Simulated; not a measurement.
## 5-layer 1T-TiSe2 (AA) in a perpendicular field

Aim: how the 5-layer 1T-TiSe2 (AA) screens a field along its normal, and what the field does to its bands. A positive field points along +c.

Method: plane-wave DFT, PBE-D3(BJ), built-in PAW.

## Step 1: The structure

The cell holds 15 atoms: 10 Se and 5 Ti. Cell: a = 3.540 Å, b = 3.540 Å, c = 89.825 Å, α = 90.0°, β = 90.0°, γ = 120.0°. Regions: layer 1: 1T-TiSe2, 3 atoms (2 Se and 1 Ti); layer 2: 1T-TiSe2, 3 atoms (2 Se and 1 Ti); layer 3: 1T-TiSe2, 3 atoms (2 Se and 1 Ti); layer 4: 1T-TiSe2, 3 atoms (2 Se and 1 Ti); layer 5: 1T-TiSe2, 3 atoms (2 Se and 1 Ti). Vacuum lies along c.

Structure file:

```cif
data_structure
_symmetry_space_group_name_H-M 'P 1'
_symmetry_Int_Tables_number 1
_cell_length_a 3.5400
_cell_length_b 3.5400
_cell_length_c 89.8247
_cell_angle_alpha 90.000
_cell_angle_beta 90.000
_cell_angle_gamma 120.000
_cell_volume 974.84
loop_
_atom_site_label
_atom_site_type_symbol
_atom_site_fract_x
_atom_site_fract_y
_atom_site_fract_z
_atom_site_occupancy
Se1 Se 0.66667 0.33333 0.33621 1
Ti2 Ti 0.00000 0.00000 0.35516 1
Se3 Se 0.33333 0.66667 0.37412 1
Se4 Se 0.66667 0.33333 0.40863 1
Ti5 Ti 0.00000 0.00000 0.42758 1
Se6 Se 0.33333 0.66667 0.44654 1
Se7 Se 0.66667 0.33333 0.48105 1
Ti8 Ti 0.00000 0.00000 0.50000 1
Se9 Se 0.33333 0.66667 0.51895 1
Se10 Se 0.66667 0.33333 0.55346 1
Ti11 Ti 0.00000 0.00000 0.57242 1
Se12 Se 0.33333 0.66667 0.59137 1
Se13 Se 0.66667 0.33333 0.62588 1
Ti14 Ti 0.00000 0.00000 0.64484 1
Se15 Se 0.33333 0.66667 0.66379 1
```

## Step 2: Relaxation

The starting cell is a guess, so the in-plane lattice and the atoms are relaxed first, with the slab cut off from its images along the normal.

File input.yaml:

```yaml
crystal:
  lattice:
    - [3.54, 0.0, 0.0]
    - [-1.77, 3.0657299294, 0.0]
    - [0.0, 0.0, 89.8246879533]
  atoms:
    - { symbol: Se, position: [0.6666666667, 0.3333333333, 0.3362104638] }
    - { symbol: Ti, position: [0.0, 0.0, 0.355163703] }
    - { symbol: Se, position: [0.3333333333, 0.6666666667, 0.3741169422] }
    - { symbol: Se, position: [0.6666666667, 0.3333333333, 0.4086286123] }
    - { symbol: Ti, position: [0.0, 0.0, 0.4275818515] }
    - { symbol: Se, position: [0.3333333333, 0.6666666667, 0.4465350907] }
    - { symbol: Se, position: [0.6666666667, 0.3333333333, 0.4810467608] }
    - { symbol: Ti, position: [0.0, 0.0, 0.5] }
    - { symbol: Se, position: [0.3333333333, 0.6666666667, 0.5189532392] }
    - { symbol: Se, position: [0.6666666667, 0.3333333333, 0.5534649093] }
    - { symbol: Ti, position: [0.0, 0.0, 0.5724181485] }
    - { symbol: Se, position: [0.3333333333, 0.6666666667, 0.5913713877] }
    - { symbol: Se, position: [0.6666666667, 0.3333333333, 0.6258830578] }
    - { symbol: Ti, position: [0.0, 0.0, 0.644836297] }
    - { symbol: Se, position: [0.3333333333, 0.6666666667, 0.6637895362] }
  periodic: [true, true, false]
kpoints:
  mp_grid: { grid: [12, 12, 1] }
hamiltonian:
  xc: pbe
  dispersion: d3bj
scf:
  occupations: { method: fermi_dirac, width: 0.05 }
  convergence: { dr2_threshold: 1.0e-09 }
relax:
  f_tol: 0.004
  max_steps: 90
  cell: {}
output:
  write_potential: true
  write_density: true
  volumetric_format: npy
```

Run with:

```
> dft run input.yaml --threads 8 --pin off --max-ram 12288MiB --backend cpu --events-out ev --progress --plain --runs-dir out
```

Numbers of over 12 decimals in the logs are rounded to 6 here.

Log:

```text
Warning: relax.cell: scf.convergence.dr2_threshold = 1e-9 eV is looser than the 9.65060921144e-11 eV advised for a relaxation that steers and ends on the stress (1e-10 eV for each atom of the cell: 15, times the square of relax.cell.stress_2d_tol = 0.05 N/m over 39.4 Å (the atoms' height at the walk's start and 5 Å past either face), 1.268e-2 GPa, over a crystal's default 0.05). What an SCF threshold leaves in a stress goes as its square root, and in the free energy as the threshold itself, and one threshold admits the most on a small cell: [figures from the program's tests cut] Set scf.convergence.dr2_threshold to 9.65060921144e-11 eV or tighter. [rest of the remark cut]
Engine: dft, aarch64-unknown-linux-gnu
Pseudopotentials: kind: paw
Pseudopotential: Se, paw, valence charge 16, recommended cutoff 420 eV (normal), Se.paw
Pseudopotential: Ti, paw, valence charge 12, recommended cutoff 420 eV (normal), Ti.paw
Functional definition: PBE
  parameter kappa = 0.804
  parameter beta = 0.066725
  exchange = pbe_x(kappa = kappa, mu = beta*pi^2/3)
  correlation = pbe_c(beta = beta)
Crystal: 15 atoms, lattice volume = 974.839 Å³
Basis set: ecut = 420 eV, 18871 PW (Γ), exchange–correlation on 48×48×1250 points (8 copies of the dense FFT grid, shifted against one another)
Bands: 132, of which v1, the nominal top of the filled ones, is band 110 counted from 1 (109 counted from 0)
Symmetry: 12 space group operations
Space group: P-3m1 (ITA 164), of the structure as read, at distance tolerance 9.9e-5 Å
k-points: 19 of 144
Non-local potential: Se, projectors of the file, l = 0: 2, l = 1: 2, l = 2: 3, l = 3: 1
Non-local potential: Ti, projectors of the file, l = 0: 3, l = 1: 2, l = 2: 3, l = 3: 1
PAW form: soft (Blöchl's): semilocal exchange-correlation on the pseudo side does not see the compensation charge
PAW one-centre angular grid: Se, 590 points (default); XC on 64 Gauss nodes
PAW one-centre angular grid: Ti, 590 points (default); XC on 64 Gauss nodes
Initial density: superposition of atomic densities (neutral atoms: chi_scale 0, normalization atom), corrected by the library's trained network
Initial wavefunctions: pseudopotential atomic-orbital guess
Functional: x = pbe(κ = 0.804, μ = 0.219515), c = pbe(β = 0.066725)
SCF iter   1: F=—  HF=-67210.434687 eV  |F-HF|=—  |Δ(HF+E_count)|=         —  Δρ=1.22e-3  dr2=2.58e-1  ethr=1.77e-3  ⟨swp⟩=9.2  Hψ=11088  notcnv=0  defer=18
preconditioner: auto → LDOS  [metal: Δε(μ)=0.036 eV  Ē_g=6.507 eV  σ=0.050 eV  W_gap=0.18  n_scr=162 (ndim 8)  ℏωp=10.6 eV  f_vac=0.636  D(μ)=4.18/eV (n_scr^D=24)  β→1.0]
SCF iter   2: F=—  HF=-67210.418947 eV  |F-HF|=—  |Δ(HF+E_count)|=   1.57e-2  Δρ=9.24e-4  dr2=8.36e-2  ethr=1.17e-4  ⟨swp⟩=2.3  Hψ=4072  notcnv=0  defer=91
SCF iter   3: F=—  HF=-67210.413975 eV  |F-HF|=—  |Δ(HF+E_count)|=   4.97e-3  Δρ=3.44e-4  dr2=9.11e-3  ethr=3.80e-5  ⟨swp⟩=2.5  Hψ=3313  notcnv=0  defer=91
SCF iter   4: F=—  HF=-67210.413446 eV  |F-HF|=—  |Δ(HF+E_count)|=   5.29e-4  Δρ=8.19e-5  dr2=2.28e-4  ethr=4.14e-6  ⟨swp⟩=2.6  Hψ=3312  notcnv=0  defer=91
SCF iter   5: F=—  HF=-67210.413492 eV  |F-HF|=—  |Δ(HF+E_count)|=   4.64e-5  Δρ=3.72e-5  dr2=2.38e-5  ethr=1.03e-7  ⟨swp⟩=2.6  Hψ=3883  notcnv=0  defer=91
SCF iter   6: F=—  HF=-67210.413536 eV  |F-HF|=—  |Δ(HF+E_count)|=   4.37e-5  Δρ=1.38e-5  dr2=3.00e-6  ethr=1.08e-8  ⟨swp⟩=3.0  Hψ=3679  notcnv=0  defer=91
SCF iter   7: F=—  HF=-67210.413460 eV  |F-HF|=—  |Δ(HF+E_count)|=   7.58e-5  Δρ=5.61e-6  dr2=9.25e-7  ethr=1.36e-9  ⟨swp⟩=3.0  Hψ=3502  notcnv=0  defer=88
SCF iter   8: F=—  HF=-67210.413461 eV  |F-HF|=—  |Δ(HF+E_count)|=   6.53e-7  Δρ=1.85e-6  dr2=2.66e-8  ethr=4.20e-10  ⟨swp⟩=2.8  Hψ=3385  notcnv=0  defer=88
SCF iter   9: F=—  HF=-67210.413461 eV  |F-HF|=—  |Δ(HF+E_count)|=   1.87e-7  Δρ=7.01e-7  dr2=7.14e-9  ethr=1.21e-11  ⟨swp⟩=3.1  Hψ=4168  notcnv=0  defer=88
SCF iter  10: F=-67210.413461 eV  HF=-67210.413461 eV  |F-HF|=9.31e-9  |Δ(HF+E_count)|=   3.04e-8  Δρ=2.01e-7  dr2=4.94e-10  ethr=1.00e-12  ⟨swp⟩=8.2  Hψ=16674  notcnv=0
SCF 1 converged in 10 iterations: F = -67210.413461 eV  dr2 = 4.94e-10
  greatest PAW one-centre occupation: 1.000 electrons in one spin orbital (limit 2), on the Se atom at site 9 (counted from 0), in its partial waves of l = 2
relax step   1: F+E_penalty+E_count = -67210.41346093 eV  Δ(F+E_penalty+E_count) = +0.000e0 eV  max|allowed force component| = 1.477e0 eV/Å  Δτ_max = 0.0000 Å  P = -21.986 N/m  Ω = 974.839 Å³  fix = [c, alpha, beta]  reactions: c +0.000 N/m  (10 SCF iters, accepted)
Crystal: 15 atoms, lattice volume = 945.505 Å³
Basis set: ecut = 420 eV, 18391 PW (Γ), exchange–correlation on 48×48×1250 points (8 copies of the dense FFT grid, shifted against one another)
Initial density: handed on by an earlier stage of this run
Initial wavefunctions: those handed on with the density
iter 1 solved again at ethr=9.66e-4 eV; its pass at ethr=3.10e-3 eV (dr2=2.12e0 eV) is discarded
SCF iter   1: F=—  HF=-67211.824032 eV  |F-HF|=—  |Δ(HF+E_count)|=         —  Δρ=8.78e-3  dr2=2.13e0  ethr=9.66e-4  ⟨swp⟩=2.3  Hψ=14096  notcnv=0
preconditioner: auto → LDOS  [metal: Δε(μ)=0.009 eV  Ē_g=6.902 eV  σ=0.050 eV  W_gap=0.05  n_scr=150 (ndim 8)  ℏωp=10.8 eV  f_vac=0.642  D(μ)=5.14/eV (n_scr^D=28)  β→1.0]
SCF iter   2: F=—  HF=-67212.062686 eV  |F-HF|=—  |Δ(HF+E_count)|=   2.39e-1  Δρ=1.12e-2  dr2=3.90e0  ethr=9.66e-4  ⟨swp⟩=3.9  Hψ=4491  notcnv=0
SCF iter   3: F=—  HF=-67211.585885 eV  |F-HF|=—  |Δ(HF+E_count)|=   4.77e-1  Δρ=2.17e-3  dr2=9.87e-2  ethr=9.66e-4  ⟨swp⟩=3.0  Hψ=4060  notcnv=0  defer=79
SCF iter   4: F=—  HF=-67211.564703 eV  |F-HF|=—  |Δ(HF+E_count)|=   2.12e-2  Δρ=5.78e-4  dr2=7.74e-3  ethr=4.49e-5  ⟨swp⟩=2.9  Hψ=3988  notcnv=0  defer=93
SCF iter   5: F=—  HF=-67211.562531 eV  |F-HF|=—  |Δ(HF+E_count)|=   2.17e-3  Δρ=1.36e-4  dr2=5.75e-4  ethr=3.52e-6  ⟨swp⟩=3.0  Hψ=4058  notcnv=0  defer=93
SCF iter   6: F=—  HF=-67211.562453 eV  |F-HF|=—  |Δ(HF+E_count)|=   7.82e-5  Δρ=6.05e-5  dr2=1.17e-4  ethr=2.61e-7  ⟨swp⟩=3.2  Hψ=4288  notcnv=0  defer=93
SCF iter   7: F=—  HF=-67211.562444 eV  |F-HF|=—  |Δ(HF+E_count)|=   9.22e-6  Δρ=2.29e-5  dr2=2.03e-5  ethr=5.31e-8  ⟨swp⟩=3.0  Hψ=3656  notcnv=0  defer=93
SCF iter   8: F=—  HF=-67211.562495 eV  |F-HF|=—  |Δ(HF+E_count)|=   5.09e-5  Δρ=7.24e-6  dr2=1.96e-6  ethr=9.21e-9  ⟨swp⟩=2.9  Hψ=3692  notcnv=0  defer=93
SCF iter   9: F=—  HF=-67211.562396 eV  |F-HF|=—  |Δ(HF+E_count)|=   9.85e-5  Δρ=1.38e-6  dr2=3.82e-8  ethr=8.90e-10  ⟨swp⟩=3.1  Hψ=4437  notcnv=0  defer=93
[...]
relax step  11: F+E_penalty+E_count = -67211.96125782 eV  Δ(F+E_penalty+E_count) = -4.683e-5 eV  max|allowed force component| = 3.591e-2 eV/Å  Δτ_max = 0.0837 Å  P = +0.187 N/m  Ω = 940.814 Å³  energy of the carried Pulay correction = +7.717e-4 eV  fix = [c, alpha, beta]  (9 SCF iters, rejected (line search))
relax step  12: F+E_penalty+E_count = -67211.96228347 eV  Δ(F+E_penalty+E_count) = -1.072e-3 eV  max|allowed force component| = 4.303e-3 eV/Å  Δτ_max = 0.0404 Å  P = +0.023 N/m  Ω = 942.166 Å³  energy of the carried Pulay correction = +7.405e-4 eV  fix = [c, alpha, beta]  reactions: c +0.000 N/m  (9 SCF iters, accepted)
relax step  13: F+E_penalty+E_count = -67211.96228388 eV  Δ(F+E_penalty+E_count) = -4.127e-7 eV  max|allowed force component| = 4.746e-3 eV/Å  Δτ_max = 0.0068 Å  P = -0.031 N/m  Ω = 942.209 Å³  energy of the carried Pulay correction = +7.396e-4 eV  fix = [c, alpha, beta]  reactions: c -0.000 N/m  (7 SCF iters, accepted)
relax step  14: F+E_penalty+E_count = -67211.96229525 eV  Δ(F+E_penalty+E_count) = -1.137e-5 eV  max|allowed force component| = 1.754e-4 eV/Å  Δτ_max = 0.0031 Å  P = -0.000 N/m  Ω = 942.186 Å³  energy of the carried Pulay correction = +7.401e-4 eV  fix = [c, alpha, beta]  reactions: c -0.000 N/m  (7 SCF iters, accepted)
Initial wavefunctions: pseudopotential atomic-orbital guess (no wavefunctions were taken with the density)
iter 1 solved again at ethr=3.01e-6 eV; its pass at ethr=3.10e-3 eV (dr2=6.62e-3 eV) is discarded
SCF iter   1: F=—  HF=-67211.961339 eV  |F-HF|=—  |Δ(HF+E_count)|=         —  Δρ=1.62e-5  dr2=5.58e-7  ethr=3.01e-6  ⟨swp⟩=4.9  Hψ=18797  notcnv=0
eigensolver tolerance schedule: the retry pair's looser diagonalisation over-reported the residual by 11870.24 of it (diagonalisation noise at an unbounded share of the residual, at the tolerance the schedule requests for it); recorded, not acted on — ethr = c·dr2/N_el stays at c = 1.0e-1
SCF iter   2: F=—  HF=-67211.961342 eV  |F-HF|=—  |Δ(HF+E_count)|=   3.49e-6  Δρ=7.57e-6  dr2=1.22e-6  ethr=2.53e-10  ⟨swp⟩=5.4  Hψ=8426  notcnv=0
SCF iter   3: F=—  HF=-67211.961342 eV  |F-HF|=—  |Δ(HF+E_count)|=   5.62e-7  Δρ=2.53e-6  dr2=1.02e-7  ethr=2.53e-10  ⟨swp⟩=2.9  Hψ=4890  notcnv=0
SCF iter   4: F=—  HF=-67211.961342 eV  |F-HF|=—  |Δ(HF+E_count)|=  4.22e-10  Δρ=1.06e-6  dr2=1.61e-8  ethr=4.66e-11  ⟨swp⟩=3.1  Hψ=4055  notcnv=0
SCF iter   5: F=-67211.961342 eV  HF=-67211.961342 eV  |F-HF|=1.35e-9  |Δ(HF+E_count)|=   1.96e-8  Δρ=1.85e-7  dr2=1.64e-10  ethr=1.00e-12  ⟨swp⟩=12.6  Hψ=19902  notcnv=0
SCF 15 converged in 5 iterations: F = -67211.961342 eV  dr2 = 1.64e-10
relax step  15: F+E_penalty+E_count = -67211.96134184 eV  Δ(F+E_penalty+E_count) = +9.534e-4 eV  max|allowed force component| = 1.800e-4 eV/Å  Δτ_max = 0.0000 Å  P = +0.015 N/m  Ω = 942.186 Å³  fix = [c, alpha, beta]  reactions: c +0.000 N/m  stress off target by 1.49e-2 N/m on what of the cell is left free  SCF on the basis re-selected at this cell (its energy is not comparable with the rows above)  (5 SCF iters)
basis re-selected at this cell: Δ(F+E_penalty+E_count) = +9.534e-4 eV, ΔP = +0.015 N/m vs the last step (what re-selecting the basis moved, of the pressure what is left beyond the Pulay correction that the steps carried, after the strain that the cell walked since its last selection, with what the two solves' SCF thresholds leave and, on support functions, any second-order correction that the steps lacked; it is no m [...]
WARN: The output density's exchange-correlation potential varies sharply where the density is thin. Do not read a vacuum level from v_tot or v_xc, or from such a field of the output density. On a cell that repeats whose density bears no net charge and no dipole along the vacuum's axis use v_es (v_loc + v_h of the components); under efield.dipole_correction with no amplitude use v_es + v_field, which holds any externa [...]
SCF converged after 5 iterations
Free energy (F): -67211.961342 eV
Harris-Foulkes:  -67211.961342 eV  (|F-HF|=1.35e-9)
Internal energy: -67211.921783 eV  (E = F + TS)
E sigma→0 (E₀):  -67211.941562 eV
Entropy (-TS):   -0.039559 eV (-2.637 meV/atom)
Fermi energy:    -5.330358 eV
--- Per-component energies (eV) ---
  E_band       = -7907.966727
  E_kinetic    = 2553.409012
  E_local      = -5334619.196639  (includes V_loc(G=0)·N_el)
  E_nonlocal   = -5924.826772
  E_hartree    = 2665169.929939
  E_xc         = -1537.421591
  E_vxc        = -1602.205425  (∫ρ·V_xc dr)
  E_paw        = -24345.200632  (= ΣΔE_a)
  E_vpaw       = 1345.010465  (= ΣTr[D̂ρ^β])
  E_aug_tail   = -0.005421  (compensation charges beyond the density's cutoff)
  E_ewald      = 2631497.676541
  E_disp       = -6.286219  (pairwise vdW)
  E_smearing   = -0.039559  (= −TS)
  E_closure    = -0.000000  (closes the sum)
  Σ components = -67211.961342   (vs F -67211.961342, Δ=0.00e0)
--- Forces (eV/Å), atoms counted from 1 ---
  atom   1  Se    -0.00000000     0.00000000    -0.00013446
  atom   2  Ti     0.00000000    -0.00000000     0.00018002
  atom   3  Se     0.00000000    -0.00000000    -0.00005280
  atom   4  Se    -0.00000000     0.00000000    -0.00006815
  atom   5  Ti     0.00000000    -0.00000000     0.00010334
  atom   6  Se    -0.00000000    -0.00000000    -0.00000220
  atom   7  Se    -0.00000000     0.00000000    -0.00005076
  atom   8  Ti    -0.00000000     0.00000000     0.00000000
  atom   9  Se    -0.00000000    -0.00000000     0.00005076
  atom  10  Se    -0.00000000     0.00000000     0.00000220
  atom  11  Ti     0.00000000     0.00000000    -0.00010334
  atom  12  Se     0.00000000    -0.00000000     0.00006815
  atom  13  Se    -0.00000000     0.00000000     0.00005280
  atom  14  Ti     0.00000000     0.00000000    -0.00018002
  atom  15  Se     0.00000000    -0.00000000     0.00013446
  max |Σ_I F_I| component: 1.16e-17 eV/Å
--- 2D stress c σ (N/m, compression-positive) ---
        0.014857      -0.000000      -0.000000
       -0.000000       0.014857       0.000000
       -0.000000       0.000000       0.000000
  P = ½ c Tr σ = 0.0149 N/m
--- Band table (eV; the first three rows and the last of 19) ---
  k-point 0: bands = [... 106 lower, -4.8027, -4.8027, -4.7931, -4.7931, -4.7835, -4.7835, -4.7803, -4.7803, ... 18 higher]
  k-point 1: bands = [... 106 lower, -5.3408, -5.3265, -5.2849, -5.2638, -4.7494, -4.6605, -4.6512, -4.6385, ... 18 higher]
  k-point 2: bands = [... 106 lower, -5.8293, -5.7615, -5.7322, -5.5163, -4.8828, -4.8156, -4.7664, -4.7445, ... 18 higher]
  k-point 18: bands = [... 106 lower, -7.5308, -7.5308, -7.4466, -7.4466, -4.0541, -4.0496, -4.0474, -4.0292, ... 18 higher]
  the weakly bound empty levels are not read free of the cell's end (no_gap_told)
--- Relaxed structure (14 steps of the walk, 12 accepted, 1 SCFs on fresh bases) ---
  F+E_penalty+E_count = -67211.96134184 eV   max|allowed force component| = 1.800e-4 eV/Å   (the final SCF, on the basis selected at the relaxed cell)
  cell:  # Å, volume = 942.1862 Å³
    - [3.480208, 0.0, 0]
    - [-1.740104, 3.013948, 0]
    - [0, 0, 89.8246879533]
  atoms:
    - { symbol: Se, position: [0.666667, 0.333333, 0.351440] }
    - { symbol: Ti, position: [0, 0, 0.368926] }
    - { symbol: Se, position: [0.333333, 0.666667, 0.386211] }
    - { symbol: Se, position: [0.666667, 0.333333, 0.417266] }
    - { symbol: Ti, position: [0, 0, 0.434570] }
    - { symbol: Se, position: [0.333333, 0.666667, 0.451889] }
    - { symbol: Se, position: [0.666667, 0.333333, 0.482693] }
    - { symbol: Ti, position: [0, 0, 0.5] }
    - { symbol: Se, position: [0.333333, 0.666667, 0.517307] }
    - { symbol: Se, position: [0.666667, 0.333333, 0.548111] }
    - { symbol: Ti, position: [0, 0, 0.565430] }
    - { symbol: Se, position: [0.333333, 0.666667, 0.582734] }
    - { symbol: Se, position: [0.666667, 0.333333, 0.613789] }
    - { symbol: Ti, position: [0, 0, 0.631074] }
    - { symbol: Se, position: [0.333333, 0.666667, 0.648560] }
```

Run time: 5.7 min. Hardware: 8 threads of Arm Neoverse V2, shared host; peak memory 5.6 GiB.

Relaxation path:

```csv
step,energy less that of the first step (eV),largest force component (eV/Å),volume (Å³)
1,0.0000,1.4772,974.84
2,-1.1489,0.6142,945.50
3,-1.3341,0.0826,937.37
4,-1.3879,0.0727,931.19
5,-1.4391,0.0337,933.20
6,-1.4888,0.0527,934.64
7,-1.5238,0.0309,936.81
8,-1.5444,0.0270,938.96
9,-1.5434,0.0920,944.12
10,-1.5477,0.0280,943.30
11,-1.5478,0.0359,940.81
12,-1.5488,0.0043,942.17
13,-1.5488,0.0047,942.21
14,-1.5488,0.0002,942.19
15*,-1.5479,0.0002,942.19
```

Relaxation steps marked * repeat the geometry before them on a plane-wave basis chosen anew for their cell, so energy and pressure can jump there. Relaxation steps 9, 11 were tried and not accepted.

The run keeps the 12 symmetry operations that it works with, so distortions that break them were not tested.

| cell as run | before | after | change |
| --- | --- | --- | --- |
| a (Å) | 3.540 | 3.480 | -1.7 % |
| b (Å) | 3.540 | 3.480 | -1.7 % |

The atoms that moved most (Å, along periodic axes as changes of fractional coordinates times the final cell, across vacuum about the mean position):

```
atom     dx     dy      dz  length
 Se1  0.000  0.000   1.368   1.368
Se15  0.000  0.000  -1.368   1.368
Ti14  0.000  0.000  -1.236   1.236
 Ti2  0.000  0.000   1.236   1.236
 Se3  0.000  0.000   1.086   1.086
Se13  0.000  0.000  -1.086   1.086
 Se4  0.000  0.000   0.776   0.776
Se12  0.000  0.000  -0.776   0.776
```

Numbers from this step:

```yaml
energy_at_zero_smearing: -67211.9416 eV
```

The lattice constant a goes from 3.540 to 3.480 Å.

(Continued in part 2 of 3.)

[Logs are printed without paths, hosts, clocks, repeated set-up lines and the standing remarks that a program may print on its own settings, such as how far it seeks lower states.]

[Hosts, paths, dates, database ids (printed as entryN), source tags and the programs' standing remarks are cut or masked in the printed files.]

[Maps of the electrostatic potential energy from the program leave out the sawtooth potential of an applied field or a dipole correction, so their vacuum need not be flat; planar profiles and work functions include it.]
